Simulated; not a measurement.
# Transmission past a defect: armchair SiC nanoribbon (N = 3, H edges), vacancy of one edge or surface Si, part 2 of 2

Wanted: the relaxed defect and the transmission past it, beside the channels of the perfect wire.

DFT PBE, plane waves, PAW; relaxation of a wire's period (the session's first sound run).

So far. Step 3 (Bands of the perfect wire): At the computed energy nearest the Fermi level there are 0 channels a spin; the gap is 2.40 eV. Step 4 (Relaxation of the scattering region): The largest force component on a free atom ends at 0.034 eV/Å, under the limit of 0.06.  5 atoms of the wire itself, hydrogen apart, moved by over 0.45 Å, up to 1.60 Å.

### 5. Transmission (continued)

Spin density in the ca plane at fractional y = 0.496, with atoms of Si and C and H within 0.2 Å of it.

Values in units of 1e-3 e/Å³, 13 rows by 16 columns, each cell a mean:
```
 0.0  0.0  0.0  0.0  0.0  0.0  0.0  0.0  0.0  0.0  0.0  0.0  0.0  0.0  0.0  0.0
 0.0  0.0  0.0  0.0  0.0  0.0  0.0  0.0  0.0  0.0  0.0  0.0  0.0  0.0  0.0 -0.1
 0.0  0.0  0.0  0.0  0.0  0.0  0.0  0.0  0.0  0.0 -0.1  0.0  0.0  0.0 -0.6 -4.1
 0.0  0.0  0.0  0.0  0.0  0.0  0.0  0.0  0.0 -0.1 -0.5  0.0 -0.1 -0.3 -0.9 -5.8
 0.0  0.0  0.0  0.0  0.0  0.0  0.0  0.1  0.0 -0.1  0.0 -0.1  1.2  0.1 -0.2  0.6
 0.0  0.0  0.0  0.0  0.0  0.0  0.0  0.0  0.0  0.0  0.0 -0.1  0.1 -0.5 -0.8 -4.0
 0.0  0.0  0.0  0.0  0.2  0.0  0.0  0.0  0.0  0.5  1.6 -0.1 -0.1  0.1 -1.2 -0.4
 0.0  0.0  0.0  0.0  0.0  0.0  0.0  0.1  0.0 -0.1 -0.1 -0.2  0.6 -0.1 -0.4 -0.9
 0.0  0.0  0.0  0.0  0.0  0.0  0.0  0.1  0.0  0.0  0.0 -0.1  0.3  0.0  0.0 -0.1
 0.0  0.0  0.0  0.0  0.0  0.0  0.0  0.0  0.0  0.0  0.0  0.0  0.0 -0.1  0.0  0.0
 0.0  0.0  0.0  0.0  0.0  0.0  0.0  0.0  0.0  0.0  0.0  0.0  0.0  0.0  0.0  0.0
 0.0  0.0  0.0  0.0  0.0  0.0  0.0  0.0  0.0  0.0  0.0  0.0  0.0  0.0  0.0  0.0
 0.0  0.0  0.0  0.0  0.0  0.0  0.0  0.0  0.0  0.0  0.0  0.0  0.0  0.0  0.0  0.0
```
Columns run along c (16.0 Å, from fractional 0.00 to 0.42 of the cell), rows up along a (12.6 Å). Atoms in or near the plane, at fractional coordinates: Si at (0.00, 0.38), Si at (0.00, 0.62), C at (0.05, 0.38), C at (0.05, 0.62), H at (0.06, 0.30), H at (0.06, 0.70), Si at (0.07, 0.50), C at (0.12, 0.50), H at (0.12, 0.28), H at (0.12, 0.72), Si at (0.14, 0.38), Si at (0.14, 0.62), C at (0.19, 0.38), C at (0.19, 0.62) and more.

Valence density in the ca plane at fractional y = 0.496, with atoms of Si and C and H within 0.2 Å of it. It is the smooth field of the valence electrons, not physical close to the nuclei.

Ten even steps from '0' (0.0 e/Å³) to '9' (1.8 e/Å³), each cell a mean:
```
00000000000000000000000000000000000000000000
00000000000000000000000000000000000000000000
00000000000000000000000000000000000000000000
00000000000000000000000000000000000000000000
10000000000000000000000000000000000000000000
63100012441000122000000000000012100000000000
54212247961000275200013410000157310001341000
21013699841000134211247830000134321124872000
12112478741000111014689731000012102579962000
35321124431111231024689731000122102478962100
78631111101235663111235531112465311123542112
99975442112469973100012100246897310001210136
45799853111246863111113311235787310011221135
01379631000012332123467631111244311235752111
00159410000000110025799621000111002589962000
00023100000000232123479620000012212368962000
00000000000001474100127610000146311113672000
00000000000000342000001100000145200000110000
00000000000000000000000000000000000000000000
00000000000000000000000000000000000000000000
00000000000000000000000000000000000000000000
00000000000000000000000000000000000000000000
00000000000000000000000000000000000000000000
00000000000000000000000000000000000000000000
```
Columns run along c (16.0 Å, from fractional 0.41 to 0.83 of the cell), rows up along a (12.6 Å). Atoms in or near the plane, at fractional coordinates: C at (0.41, 0.52), Si at (0.43, 0.66), C at (0.44, 0.46), C at (0.47, 0.67), H at (0.44, 0.37), H at (0.49, 0.74), Si at (0.49, 0.54), C at (0.54, 0.51), H at (0.55, 0.28), H at (0.55, 0.73), Si at (0.56, 0.39), Si at (0.57, 0.62), C at (0.61, 0.39), C at (0.61, 0.62) and more.

ELF in the ca plane at fractional y = 0.496, with atoms of Si and C and H within 0.2 Å of it. It is the smooth field of the valence electrons, not physical close to the nuclei.

Ten even steps from '0' (0.00 × 1e-1) to '9' (9.99 × 1e-1), each cell a mean:
```
00000000000000000000000000000000000000000000
00000000000000000000000000000000000000000000
00121000000000001322000000000001221000000000
03786200000000016887200000000016886100000000
17999500013300049999610002310039999400002300
39999700279840069999820038961059999710048850
49999611599981059999821279994059999721379992
28998435699971028999535679994028999535689983
13443278536741002554258734762002543268724762
46752278536862124664248745873124653258746862
77885245578843567888434568863567888424578853
51575200133224884267410134323885267410133324
66785223466524885477511246533786477511256523
67863377678863456887336668973346886336678863
24323488326741012443258723762012433268724762
47885367678740014776348757873015775258757872
99998423799970049999733479995049999633589993
99999401699950069999820169983059999710279981
99998200267610069999710026740049999610036730
99995100011100049999500001100028998300001100
46641000000000014665100000000003664100000000
00100000000000000110000000000000110000000000
00000000000000000000000000000000000000000000
00000000000000000000000000000000000000000000
```
Columns run along c (16.0 Å, from fractional 0.53 to 0.95 of the cell), rows up along a (12.6 Å). Atoms in or near the plane, at fractional coordinates: C at (0.54, 0.51), H at (0.55, 0.28), H at (0.55, 0.73), Si at (0.56, 0.39), Si at (0.57, 0.62), C at (0.61, 0.39), C at (0.61, 0.62), H at (0.62, 0.31), H at (0.62, 0.70), Si at (0.64, 0.50), C at (0.69, 0.50), H at (0.70, 0.28), H at (0.70, 0.72), Si at (0.72, 0.38) and more.

The transmission at the computed energy nearest the Fermi level is 0 and 0 for spin up and down, with 0 spin-up and 0 spin-down channels open in the lead. The lead's Hamiltonian steps by 30.3 meV, which the program calls too much for a lead.

### 6. Summary of results

In words: The undoped leads have a gap, so the conductance at their level is exponentially small; the transmission in the bands is what a gate or doping would reach. Transport is coherent and elastic here: the atoms are frozen, so scattering by vibrations plays no part. With vacancy of one edge or surface Si several atoms of the wire itself moved far in the relaxation, so the changed stretch between the held leads may scatter as well as the defect. The free region is short: held atoms still bear up to 1.0 eV/Å after a relaxation. No search over magnetic orders was made; another may lie lower. In 1 run the program finds the step of the lead's Hamiltonian too large, so longer leads may change the transmission. A cutoff under the files' recommended one was taken to save time; its effect on T(E) was not tested here.

Wall times in the study that this comes from, which may hold more runs than are used here, all on 4 threads of Arm Neoverse V2, shared host:

| run | level | formula | atoms | k-mesh | cutoff | wall time |
| --- | --- | --- | --- | --- | --- | --- |
| cell relaxation | PBE | Si3H4C3 | 10 | 1×1×15 | 420 eV | 11 s |
| SCF and transmission | PBE | Si3H4C3 | 10 | 1×1×15 | 350 eV | 74 s |
| relaxation of atoms | PBE, spin-polarised | Si20H27C21 | 68 | 1×1×1 | 350 eV | 5 min |
| SCF, transmission and DOS | PBE, spin-polarised | Si20H27C21 | 68 | 1×1×3 | 350 eV | 7.6 min |

[Logs are printed without paths, hosts, clocks, repeated set-up lines and the standing remarks that a program may print on its own settings, such as how far it seeks lower states.]

[Hosts, paths, dates, database ids (printed as entryN), source tags and the programs' standing remarks are cut or masked in the printed files.]
